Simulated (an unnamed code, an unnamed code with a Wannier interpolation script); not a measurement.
## From a coarse GW mesh to bands everywhere: SiO2 (Cristobalite)

Aim: the G0W0 bands of SiO2 (Cristobalite) along the symmetry lines, with the gap off the mesh.

Main program and level: unnamed code; LDA, Wannier functions and G0W0, plane waves, PAW.

The database entry behind the starting cell lists a temperature of 340 K, so it need not match the best structure at ambient conditions.

### 1. Starting point

It takes space group P4_12_12 (No. 92, tetragonal). The conventional cell has a = 4.982 Å, b = 4.982 Å, c = 6.963 Å, α = 90.00°, β = 90.00°, γ = 90.00°. Nearest to Si lie 4 O at 1.60 to 1.61 Å. Nearest to O lie 2 Si at 1.60 to 1.61 Å. Farther neighbours and most contacts between anions are not listed.

The cell and positions come from the Crystallography Open Database and are kept as given unless a step says otherwise. The default PAW set here is soft_2. Its files were made with PBE.

### 2. LDA bands

Levels along a band path, at the cheap level, show where the edges lie and whether the meshes to come will hold them.

This step: DFT, LDA, plane waves, PAW.

input.yaml

```yaml
crystal:
  lattice:
    - [4.982, 0.0, 0.0]
    - [0.0, 4.982, 0.0]
    - [0.0, 0.0, 6.963]
  atoms:
    - { symbol: Si, position: [0.29897, 0.29897, 0.0] }
    - { symbol: Si, position: [0.20103, 0.79897, 0.25] }
    - { symbol: Si, position: [0.70103, 0.70103, 0.5] }
    - { symbol: Si, position: [0.79897, 0.20103, 0.75] }
    - { symbol: O, position: [0.23989, 0.10347, 0.17813] }
    - { symbol: O, position: [0.39653, 0.73989, 0.42813] }
    - { symbol: O, position: [0.76011, 0.89653, 0.67813] }
    - { symbol: O, position: [0.60347, 0.26011, 0.92813] }
    - { symbol: O, position: [0.73989, 0.39653, 0.57187] }
    - { symbol: O, position: [0.89653, 0.76011, 0.32187] }
    - { symbol: O, position: [0.26011, 0.60347, 0.07187] }
    - { symbol: O, position: [0.10347, 0.23989, 0.82187] }
kpoints:
  mp_grid: { grid: [4, 4, 2] }
  band_path:
    path:
      - [[0.0, 0.0, 0.0], [0.0, 0.5, 0.0], [0.5, 0.5, 0.0], [0.0, 0.0, 0.0], [0.0, 0.0, 0.5], [0.0, 0.5, 0.5], [0.5, 0.5, 0.5], [0.0, 0.0, 0.5]]
      - [[0.0, 0.5, 0.0], [0.0, 0.5, 0.5]]
      - [[0.5, 0.5, 0.0], [0.5, 0.5, 0.5]]
    npoints: 10
hamiltonian:
  xc: lda
scf:
  occupations: { method: fermi_dirac, width: 0.02 }
  n_extra_bands: 91
output:
  eigenvalues: true
  fatbands: true
  write_density: true
  write_potential: true
  elf: true
  volumetric_format: npy
```

Started as:

```console
$ dft run input.yaml --threads 3 --pin off --max-ram 92160MiB --backend cuda --events-out ev --progress --plain --runs-dir out --devices 1 --max-vram 13GiB  # rebuilt from the run's record
```

Numbers of over 12 decimals in the logs are rounded to 6 here.

Output:

```text
scf.n_extra_bands = 91 over 32 filled bands (N_el = 64.0): the run solves 123 bands
GPUs: using 1 of 1 available (devices: 1).
Engine: dft, x86_64-unknown-linux-gnu
Pseudopotentials: kind: paw
Pseudopotential: Si, paw, valence charge 4, recommended cutoff 420 eV (normal), Si.paw
Pseudopotential: O, paw, valence charge 6, recommended cutoff 420 eV (normal), O.paw
Functional definition: SPW92
  exchange = slater_x
  correlation = pw_c
device memory: the entry about to start is reckoned to put 5.9 GiB on a device that reports 55.8 GiB free (of which the cap on the GPU budget leaves the run 13.0 GiB)
GPU FFT provider: cuFFT
GPU libraries: cuBLAS 13.8.2, cuFFT 12.4.0, cuSOLVER 12.3.4
Crystal: 12 atoms, lattice volume = 172.824 Å³
Basis set: ecut = 420 eV, 3387 PW (Γ)
Bands: 123, of which v1, the nominal top of the filled ones, is band 32 counted from 1 (31 counted from 0)
Symmetry: 8 space group operations
Space group: P41212 (ITA 92), of the structure as read, at distance tolerance 5.6e-5 Å
k-points: 12 of 32
Non-local potential: Si, projectors of the file, l = 0: 2, l = 1: 2, l = 2: 2
Non-local potential: O, projectors of the file, l = 0: 2, l = 1: 2, l = 2: 1
PAW form: soft (Blöchl's): semilocal exchange-correlation on the pseudo side does not see the compensation charge
PAW frozen core: Si, regenerated for the run's functional, and the local potential with it (the file was generated under x = pbe(κ = 0.804, μ = 0.219515), c = pbe(β = 0.066725))
PAW frozen core: O, regenerated for the run's functional, and the local potential with it (the file was generated under x = pbe(κ = 0.804, μ = 0.219515), c = pbe(β = 0.066725))
PAW one-centre angular grid: Si, 110 points (default); XC on 64 Gauss nodes
PAW one-centre angular grid: O, 110 points (default); XC on 64 Gauss nodes
Initial density: superposition of atomic densities (neutral atoms: chi_scale 0, normalization atom), corrected by the library's trained network
Initial wavefunctions: pseudopotential atomic-orbital guess
GPU buffer pool allocated for 62208 grid points (all kernels)
GPU transforms: local potential and band sums: pruned to the plane-wave sphere, on 36×36×48
Functional: x = slater, c = lda
SCF iter   1: F=—  HF=-6890.802301 eV  |F-HF|=—  |Δ(HF+E_count)|=         —  Δρ=1.20e-2  dr2=2.24e-1  ethr=1.77e-3  ⟨swp⟩=5.3  Hψ=7115  notcnv=0  defer=793
preconditioner: auto → Resta (q_TF=auto, 2.312 Å⁻¹)  ε∞=1.6  [insulator: Δε(μ)=5.351 eV  Ē_g=29.168 eV  σ=0.020 eV  W_gap=1.00  n_scr=36 (ndim 8)  ℏωp=22.6 eV  f_vac=0.232  D(μ)=0.00/eV (n_scr^D=0)  ε∞_Penn≈1.6]
SCF iter   2: F=—  HF=-6890.739916 eV  |F-HF|=—  |Δ(HF+E_count)|=   6.24e-2  Δρ=4.13e-3  dr2=9.75e-3  ethr=3.50e-4  ⟨swp⟩=2.4  Hψ=1859  notcnv=0  defer=1014
SCF iter   3: F=—  HF=-6890.736480 eV  |F-HF|=—  |Δ(HF+E_count)|=   3.44e-3  Δρ=1.40e-3  dr2=1.61e-3  ethr=1.52e-5  ⟨swp⟩=2.0  Hψ=827  notcnv=0  defer=1014
SCF iter   4: F=—  HF=-6890.735894 eV  |F-HF|=—  |Δ(HF+E_count)|=   5.86e-4  Δρ=1.58e-4  dr2=3.38e-5  ethr=2.51e-6  ⟨swp⟩=2.0  Hψ=804  notcnv=0  defer=1014
SCF iter   5: F=—  HF=-6890.735972 eV  |F-HF|=—  |Δ(HF+E_count)|=   7.81e-5  Δρ=1.70e-5  dr2=3.46e-7  ethr=5.28e-8  ⟨swp⟩=2.0  Hψ=750  notcnv=0  defer=1014
SCF iter   6: F=-6890.735972 eV  HF=-6890.735972 eV  |F-HF|=1.58e-9  |Δ(HF+E_count)|=   9.31e-8  Δρ=4.06e-6  dr2=2.10e-8  ethr=1.56e-10  ⟨swp⟩=12.6  Hψ=10824  notcnv=0
SCF 1 converged in 6 iterations: F = -6890.735972 eV  dr2 = 2.10e-8
[...]
device memory: the entry about to start is reckoned to put 4.9 GiB on a device that reports 48.7 GiB free (of which the cap on the GPU budget leaves the run 13.0 GiB)
NSCF: frozen V_eff on 93 k-points
SCF converged after 6 iterations
Free energy (F): -6890.735972 eV
Harris-Foulkes:  -6890.735972 eV  (|F-HF|=1.58e-9)
Internal energy: -6890.735972 eV  (E = F + TS)
E sigma→0 (E₀):  -6890.735972 eV
Fermi energy:    3.773432 eV
--- Per-component energies (eV) ---
  E_band       = -376.391743
  E_kinetic    = 1603.369612
  E_local      = -4548.530885  (includes V_loc(G=0)·N_el)
  E_nonlocal   = 502.611541
  E_hartree    = 1662.193063
  E_xc         = -803.020773
  E_vxc        = -939.703184  (∫ρ·V_xc dr)
  E_paw        = -3132.663101  (= ΣΔE_a)
  E_vpaw       = -318.539721  (= ΣTr[D̂ρ^β])
  E_aug_tail   = 0.021290  (compensation charges beyond the density's cutoff)
  E_ewald      = -2175.829413
  E_core_change = 1.112695  (= ΣΔE_core)
  E_smearing   = -0.000000  (= −TS)
  E_closure    = 0.000000  (closes the sum)
  Σ components = -6890.735972   (vs F -6890.735972, Δ=0.00e0)
--- Band table (eV; the first three rows and the last of 12) ---
  k-point 0: bands = [... 28 lower, 0.3501, 0.7465, 0.7465, 1.0150, 6.5318, 9.6171, 9.6171, 10.0439, ... 87 higher]
  k-point 1: bands = [... 28 lower, 0.4994, 0.4994, 0.6162, 0.6162, 7.7607, 7.7607, 10.2567, 10.2567, ... 87 higher]
  k-point 2: bands = [... 28 lower, 0.2891, 0.5387, 0.6868, 0.8282, 7.1543, 9.7535, 9.7887, 10.0807, ... 87 higher]
  k-point 11: bands = [... 28 lower, 0.3733, 0.3733, 0.3733, 0.3733, 10.0245, 10.0245, 10.0245, 10.0245, ... 87 higher]
```

Run time: 21 s. Hardware: 1 × NVIDIA H100 80GB HBM3 (shared by 6 runs) with 3 threads of AMD EPYC 7R13 (Zen 3), shared host; peak memory 1 GiB.

In the SCF lines HF is the Harris–Foulkes energy and dr2 the Hartree energy of the density residual, in eV; the loop may stop once dr2 is under the threshold and the program's other checks hold. Hψ counts applications of the Hamiltonian.

Numbers from this step:

```
filled bands         : 32
gap                  : 5.517 eV
valence top at       : Γ
conduction bottom at : Γ
least direct gap     : 5.517 eV
```

The gap is direct, at Γ.

The electronic bands at the labelled points (eV, zero at the top of the highest nominally filled band):

| point | band 29 | band 30 | band 31 | band 32 | band 33 | band 34 | band 35 | band 36 |
| --- | --- | --- | --- | --- | --- | --- | --- | --- |
| Γ | -0.67 | -0.27 | -0.27 | 0.00 | 5.52 | 8.60 | 8.60 | 9.03 |
| halfway | -0.73 | -0.48 | -0.33 | -0.19 | 6.14 | 8.74 | 8.77 | 9.07 |
| X | -0.66 | -0.66 | -0.47 | -0.47 | 7.55 | 7.55 | 9.03 | 9.03 |
| halfway | -0.66 | -0.66 | -0.56 | -0.56 | 7.92 | 7.92 | 8.89 | 8.89 |
| M | -0.61 | -0.61 | -0.56 | -0.56 | 8.51 | 8.51 | 8.67 | 8.67 |
| halfway | -0.87 | -0.57 | -0.48 | -0.30 | 6.69 | 8.63 | 8.94 | 9.10 |
| Γ | -0.67 | -0.27 | -0.27 | 0.00 | 5.52 | 8.60 | 8.60 | 9.03 |
| halfway | -0.62 | -0.46 | -0.30 | -0.12 | 5.86 | 7.84 | 8.84 | 9.19 |
| Z | -0.52 | -0.52 | -0.40 | -0.40 | 6.75 | 6.75 | 9.24 | 9.24 |
| halfway | -0.76 | -0.76 | -0.25 | -0.25 | 7.16 | 7.16 | 9.10 | 9.10 |
| R | -0.95 | -0.95 | -0.17 | -0.17 | 7.94 | 7.94 | 8.65 | 8.65 |
| halfway | -0.92 | -0.92 | -0.29 | -0.29 | 8.32 | 8.32 | 8.82 | 8.82 |
| A | -0.64 | -0.64 | -0.64 | -0.64 | 9.01 | 9.01 | 9.01 | 9.01 |
| halfway | -0.82 | -0.82 | -0.28 | -0.28 | 7.57 | 7.57 | 9.23 | 9.23 |
| Z | -0.52 | -0.52 | -0.40 | -0.40 | 6.75 | 6.75 | 9.24 | 9.24 |
| jump to X | -0.66 | -0.66 | -0.47 | -0.47 | 7.55 | 7.55 | 9.03 | 9.03 |
| halfway | -0.86 | -0.86 | -0.27 | -0.27 | 7.70 | 7.70 | 8.90 | 8.90 |
| R | -0.95 | -0.95 | -0.17 | -0.17 | 7.94 | 7.94 | 8.65 | 8.65 |
| jump to M | -0.61 | -0.61 | -0.56 | -0.56 | 8.51 | 8.51 | 8.67 | 8.67 |
| halfway | -0.63 | -0.63 | -0.59 | -0.59 | 8.67 | 8.67 | 8.83 | 8.83 |
| A | -0.64 | -0.64 | -0.64 | -0.64 | 9.01 | 9.01 | 9.01 | 9.01 |

ELF in the ac plane at fractional y = 0.240, with atoms of Si and O within 0.2 Å of it. It is the smooth field of the valence electrons, not physical close to the nuclei.

Ten even steps from '_' (0.00) to '@' (0.85), each cell a mean:
```
++####==..==@@@@**%%@@++..::
%%@@@@%%--==%%%%++##@@++::**
%%++##@@++::**%%%%@@@@==--%%
%%++##@@++..--**%%%%++..==@@
@@@@@@@@++____::----....::##
**%%%%##--______::----::..--
..--==--..____..==**%%##==::
______________::++%%%%%%**::
______________--**%%%%%%**--
______________::++##%%##++::
________________::==++==::__
____......________......____
__::++++++--________________
::**%%%%%%**--______________
==##@@@@@@##==..____________
==##@@@@@@##--______________
::++%%@@@@**::..::--::______
..::++**++::::++##%%**::____
..::::......**@@@@@@@@==____
```
Columns run along a (5.0 Å), rows up along c (7.0 Å). Atoms in or near the plane, at fractional coordinates: Si at (0.80, 0.75), O at (0.60, 0.93), O at (0.10, 0.82).

Electrostatic potential energy in the ac plane at fractional y = 0.240, with atoms of Si and O within 0.2 Å of it. With pseudopotentials it is smooth inside the atoms' cores, unlike the true potential.

Values in eV, 19 rows by 14 columns, each cell a mean:
```
  5  -1 -16 -42 -50 -41 -19 -32 -44 -37 -10   5   6   6
 -7 -21 -22 -20 -25 -16  -9 -31 -47 -42 -16  -1   1   3
-31 -45 -40 -17  -2   0   2 -10 -26 -26 -20 -22 -15  -6
-35 -48 -40 -14   5   6   6   4  -3 -17 -42 -48 -40 -18
-17 -26 -18   1   8   8   7   5  -1 -24 -50 -51 -49 -23
  0   3   6   8   9   8   8   5   0 -16 -42 -48 -41 -15
  4   7   9   9   9   9   8   7   4  -3 -14 -20 -13  -2
  7   8   9   9   9   9   9   8   6   3  -1  -1   1   4
  8   8   9   9   9   9   9   9   8   6   4   5   6   7
  9   9   9   9   9   9   9   9   9   8   8   8   8   9
  9   9   9   9   9   9   9   9   9   9   9   9   9   9
  9   9   9   9   9   9   9   9   9   9   9   9   9   9
  9   9   9   9   9   9   9   9   9   9   9   9   9   9
  9   9   8   8   8   8   9   9   9   9   9   9   9   9
  9   8   5   0   3   6   8   8   9   9   9   9   9   9
  8   7   1  -9  -4   3   5   7   8   9   9   9   9   9
  7   4  -1 -10 -13  -7   0   5   7   9   9   9   9   8
  6   1 -11 -32 -42 -31  -9   1   5   7   9   9   9   8
  5  -1 -21 -47 -51 -46 -19 -10 -17 -10   5   8   8   7
```
Columns run along a (5.0 Å; values clipped at the 3rd and 97th percentile), rows up along c (7.0 Å). Atoms in or near the plane, at fractional coordinates: Si at (0.80, 0.75), O at (0.60, 0.93), O at (0.10, 0.82).

### 3. Wannier functions (O:2p Si:3s Si:3p) on 8×8×4

Localised functions give a small Hamiltonian that interpolates between mesh points at no cost.

This step: maximally localised Wannier functions, LDA, plane waves, PAW.

input.yaml, the sections that differ from step 2:

```yaml
kpoints:
  mp_grid: { grid: [4, 4, 2] }
scf:
  occupations: { method: fixed }
  n_extra_bands: 91
output:
  wannier:
    kmesh: [8, 8, 4]
    projections:
      - { species: O, l: p, shell: 2 }
      - { species: Si, l: s, shell: 3 }
      - { species: Si, l: p, shell: 3 }
    minimise: true
    write_hr: true
    seedname: w
    conv_tol: 1.0e-07
    max_iter: 4000
    disentanglement:
      window: [-2.43, 17.6]
      frozen_window: [-2.43, 9.53]
      conv_tol: 1.0e-08
# crystal, hamiltonian: as in step 2
```

Output:

```text
[...]
GPUs: using 1 of 1 available (devices: 1).
[...]
GPU FFT provider: cuFFT
GPU libraries: cuBLAS 13.8.2, cuFFT 12.4.0, cuSOLVER 12.3.4
Crystal: 12 atoms, lattice volume = 172.824 Å³
Basis set: ecut = 420 eV, 3387 PW (Γ)
Bands: 123, of which v1, the nominal top of the filled ones, is band 32 counted from 1 (31 counted from 0)
Symmetry: 8 space group operations
[...]
k-points: 12 of 32
[...]
GPU buffer pool allocated for 62208 grid points (all kernels)
[...]
SCF iter   1: F=—  HF=-6890.802759 eV  |F-HF|=—  |Δ(HF+E_count)|=         —  Δρ=1.21e-2  dr2=2.24e-1  ethr=1.77e-3  ⟨swp⟩=4.2  Hψ=5517  notcnv=0  defer=1055
[...]
SCF iter   6: F=-6890.735972 eV  HF=-6890.735972 eV  |F-HF|=6.86e-9  |Δ(HF+E_count)|=   6.66e-8  Δρ=3.13e-6  dr2=1.15e-8  ethr=1.56e-10  ⟨swp⟩=14.0  Hψ=12440  notcnv=0
SCF 1 converged in 6 iterations: F = -6890.735972 eV  dr2 = 1.15e-8
[...]
NSCF: frozen V_eff on 12 k-points
the band table was solved once the SCF had ended and its energy, with any forces and stress, was formed, with the checks that follow a solve (5557 applications of the Hamiltonian). They found nothing against the state; the energy, forces and stress were not computed again (output.eigenvalues in the input reference)
[...]
the Wannier pass solved 48 of the 256 points of its mesh, and has the states at the others by symmetry: states obtained by the crystal's operations at points that were solved too leave a residual of 3.97e-13 eV (read by the count's bands and the next), within 6.67e-6 eV
SCF converged after 6 iterations
Free energy (F): -6890.735972 eV
[...]
Internal energy: -6890.735972 eV  (E = F + TS)
E sigma→0 (E₀):  -6890.735972 eV
Fermi energy:    1.015071 eV
[...]
--- Band table (eV; the first three rows and the last of 12) ---
  k-point 0: bands = [... 28 lower, 0.3501, 0.7466, 0.7466, 1.0151, 6.5318, 9.6171, 9.6171, 10.0440, ... 87 higher]
  k-point 1: bands = [... 28 lower, 0.4994, 0.4994, 0.6162, 0.6162, 7.7607, 7.7607, 10.2567, 10.2567, ... 87 higher]
  k-point 2: bands = [... 28 lower, 0.2892, 0.5387, 0.6868, 0.8283, 7.1543, 9.7536, 9.7887, 10.0807, ... 87 higher]
  k-point 11: bands = [... 28 lower, 0.3734, 0.3734, 0.3734, 0.3734, 10.0245, 10.0245, 10.0245, 10.0245, ... 87 higher]
Wannier search: line search 1 of at most 4000: gauge-dependent spread (as the search counts it) 254.7507170 Å², largest recent change 6.8e1 Å² and fall left 8.5e0 Å² against conv_tol 1.0e-7 Å², 0 stops escaped
```

The job ended after 32 s (1 × NVIDIA H100 80GB HBM3 (shared by 6 runs) with 3 threads; peak memory 1.4 GiB; 29 s of CPU time).

Numbers from this step:

* gauge-invariant spread: 76.07 Å²
* diagonal spread: 0.07564 Å²
* off-diagonal spread: 10.59 Å²
* total spread: 86.74 Å²
* least projectability: 3.60e-7
* localisation steps: 65
* disentanglement steps: 321
* r.m.s. interpolation error: 3.00e-4 eV
* r.m.s. error near the gap: 2.90e-4 eV

Near the gap the model misses directly solved bands by 0.3 meV r.m.s. and by 3 meV at most in the window tested. This tests the starting bands, not the corrections carried with them.

Wannier functions, by row:

| function | x (Å) | y (Å) | z (Å) | spread (Å²) | nearest atom | distance (Å) |
| --- | --- | --- | --- | --- | --- | --- |
| 1 | 1.22 | 0.501 | 1.246 | 0.951 | O5 | 0.03 |
| 2 | 1.174 | 0.489 | 1.22 | 1.023 | O5 | 0.04 |
| 3 | 2.265 | 1.05 | 2.763 | 4.631 | O5 | 1.936 |
| 4 | 1.99 | 3.711 | 2.987 | 0.951 | O6 | 0.03 |
| 5 | 1.05 | 2.265 | 4.2 | 4.631 | O12 | 1.936 |
| 6 | 2.002 | 3.665 | 2.96 | 1.023 | O6 | 0.04 |
| 7 | 3.762 | 4.481 | 4.728 | 0.951 | O7 | 0.03 |
| 8 | 3.808 | 4.493 | 4.701 | 1.023 | O7 | 0.04 |
| 9 | 2.717 | 3.932 | 6.245 | 4.631 | O7 | 1.936 |
| 10 | 2.992 | 1.271 | 6.469 | 0.951 | O8 | 0.03 |
| 11 | 3.932 | 2.717 | 7.681 | 4.631 | O10 | 1.936 |
| 12 | 2.98 | 1.317 | 6.442 | 1.023 | O8 | 0.04 |
| 13 | 3.711 | 1.99 | 3.976 | 0.951 | O9 | 0.03 |
| 14 | 3.665 | 2.002 | 4.003 | 1.023 | O9 | 0.04 |
| 15 | 4.756 | 1.441 | 2.459 | 4.631 | O9 | 1.936 |
| 16 | 4.481 | 3.762 | 2.235 | 0.951 | O10 | 0.03 |
| 17 | 3.541 | 5.208 | 1.022 | 4.631 | O8 | 1.936 |
| 18 | 4.493 | 3.808 | 2.262 | 1.023 | O10 | 0.04 |
| 19 | 1.271 | 2.992 | 0.494 | 0.951 | O11 | 0.03 |
| 20 | 1.317 | 2.98 | 0.521 | 1.023 | O11 | 0.04 |
| 21 | 0.226 | 3.541 | -1.022 | 4.631 | O11 | 1.936 |
| 22 | 0.501 | 1.22 | 5.717 | 0.951 | O12 | 0.03 |
| 23 | 1.441 | -0.226 | 4.504 | 4.631 | O6 | 1.936 |
| 24 | 0.489 | 1.174 | 5.743 | 1.023 | O12 | 0.04 |
| 25 | 1.599 | 2.1 | -0.678 | 2.131 | Si1 | 0.919 |
| 26 | 0.892 | 4.591 | 2.419 | 2.131 | Si2 | 0.919 |
| 27 | 3.383 | 2.882 | 2.803 | 2.131 | Si3 | 0.919 |
| 28 | 4.09 | 0.391 | 5.9 | 2.131 | Si4 | 0.919 |
| 29 | 2.1 | 1.599 | 0.678 | 2.131 | Si1 | 0.919 |
| 30 | 0.637 | 1.575 | 0.317 | 2.106 | Si1 | 0.913 |
| 31 | 1.575 | 0.637 | -0.317 | 2.106 | Si1 | 0.913 |
| 32 | 0.391 | 4.09 | 1.063 | 2.131 | Si2 | 0.919 |
| 33 | 1.854 | 4.066 | 1.424 | 2.106 | Si2 | 0.913 |
| 34 | 0.916 | 3.128 | 2.057 | 2.106 | Si2 | 0.913 |
| 35 | 2.882 | 3.383 | 4.16 | 2.131 | Si3 | 0.919 |
| 36 | 4.345 | 3.407 | 3.798 | 2.106 | Si3 | 0.913 |
| 37 | 3.407 | 4.345 | 3.165 | 2.106 | Si3 | 0.913 |
| 38 | 4.591 | 0.892 | 4.544 | 2.131 | Si4 | 0.919 |
| 39 | 3.128 | 0.916 | 4.906 | 2.106 | Si4 | 0.913 |
| 40 | 4.066 | 1.854 | 5.539 | 2.106 | Si4 | 0.913 |

Frozen up to 8.52 eV; above it the model need not follow the bands. The electronic bands at the labelled points (eV, zero at the valence-band top):

| point | band 29 | band 30 | band 31 | band 32 | band 33 | band 34 | band 35 | band 36 |
| --- | --- | --- | --- | --- | --- | --- | --- | --- |
| Γ | -0.67 | -0.27 | -0.27 | 0.00 | 5.52 | 8.60 | 8.60 | 9.03 |
| halfway | -0.73 | -0.48 | -0.33 | -0.19 | 6.14 | 8.74 | 8.78 | 9.07 |
| X | -0.66 | -0.66 | -0.47 | -0.47 | 7.55 | 7.55 | 9.03 | 9.03 |
| halfway | -0.66 | -0.66 | -0.56 | -0.56 | 7.92 | 7.92 | 8.89 | 8.89 |
| M | -0.61 | -0.61 | -0.56 | -0.56 | 8.51 | 8.51 | 8.67 | 8.67 |
| halfway | -0.87 | -0.57 | -0.48 | -0.30 | 6.69 | 8.63 | 8.95 | 9.10 |
| Γ | -0.67 | -0.27 | -0.27 | 0.00 | 5.52 | 8.60 | 8.60 | 9.03 |
| halfway | -0.62 | -0.46 | -0.30 | -0.12 | 5.86 | 7.84 | 8.84 | 9.19 |
| Z | -0.52 | -0.52 | -0.40 | -0.40 | 6.75 | 6.75 | 9.24 | 9.24 |
| halfway | -0.76 | -0.76 | -0.25 | -0.25 | 7.16 | 7.16 | 9.11 | 9.11 |
| R | -0.95 | -0.95 | -0.17 | -0.17 | 7.94 | 7.94 | 8.65 | 8.65 |
| halfway | -0.92 | -0.92 | -0.29 | -0.29 | 8.32 | 8.32 | 8.82 | 8.82 |
| A | -0.64 | -0.64 | -0.64 | -0.64 | 9.01 | 9.01 | 9.01 | 9.01 |
| halfway | -0.82 | -0.82 | -0.28 | -0.28 | 7.57 | 7.57 | 9.24 | 9.24 |
| Z | -0.52 | -0.52 | -0.40 | -0.40 | 6.75 | 6.75 | 9.24 | 9.24 |
| jump to X | -0.66 | -0.66 | -0.47 | -0.47 | 7.55 | 7.55 | 9.03 | 9.03 |
| halfway | -0.86 | -0.86 | -0.27 | -0.27 | 7.70 | 7.70 | 8.91 | 8.91 |
| R | -0.95 | -0.95 | -0.17 | -0.17 | 7.94 | 7.94 | 8.65 | 8.65 |
| jump to M | -0.61 | -0.61 | -0.56 | -0.56 | 8.51 | 8.51 | 8.67 | 8.67 |
| halfway | -0.63 | -0.63 | -0.59 | -0.59 | 8.67 | 8.67 | 8.83 | 8.83 |
| A | -0.64 | -0.64 | -0.64 | -0.64 | 9.01 | 9.01 | 9.01 | 9.01 |

The same for Kohn-Sham, solved directly:

| point | band 29 | band 30 | band 31 | band 32 | band 33 | band 34 | band 35 | band 36 |
| --- | --- | --- | --- | --- | --- | --- | --- | --- |
| Γ | -0.67 | -0.27 | -0.27 | 0.00 | 5.52 | 8.60 | 8.60 | 9.03 |
| X | -0.66 | -0.66 | -0.47 | -0.47 | 7.55 | 7.55 | 9.03 | 9.03 |
| M | -0.61 | -0.61 | -0.56 | -0.56 | 8.51 | 8.51 | 8.67 | 8.67 |
| Γ | -0.67 | -0.27 | -0.27 | 0.00 | 5.52 | 8.60 | 8.60 | 9.03 |
| Z | -0.52 | -0.52 | -0.40 | -0.40 | 6.75 | 6.75 | 9.24 | 9.24 |
| R | -0.95 | -0.95 | -0.17 | -0.17 | 7.94 | 7.94 | 8.65 | 8.65 |
| A | -0.64 | -0.64 | -0.64 | -0.64 | 9.01 | 9.01 | 9.01 | 9.01 |
| Z | -0.52 | -0.52 | -0.40 | -0.40 | 6.75 | 6.75 | 9.24 | 9.24 |
| X | -0.66 | -0.66 | -0.47 | -0.47 | 7.55 | 7.55 | 9.03 | 9.03 |
| R | -0.95 | -0.95 | -0.17 | -0.17 | 7.94 | 7.94 | 8.65 | 8.65 |
| M | -0.61 | -0.61 | -0.56 | -0.56 | 8.51 | 8.51 | 8.67 | 8.67 |
| A | -0.64 | -0.64 | -0.64 | -0.64 | 9.01 | 9.01 | 9.01 | 9.01 |

(Continued in part 2 of 2.)

[Paths, hosts, dates, memory and timing lines, banners, echoed tables and standing remarks are left out of the program output.]

[Logs are printed without paths, hosts, clocks, repeated set-up lines and the standing remarks that a program may print on its own settings, such as how far it seeks lower states.]

[Runs of the session that timed out or met a known fault of the program may be left out.]

[Hosts, paths, dates, database ids (printed as entryN), source tags and the programs' standing remarks are cut or masked in the printed files.]
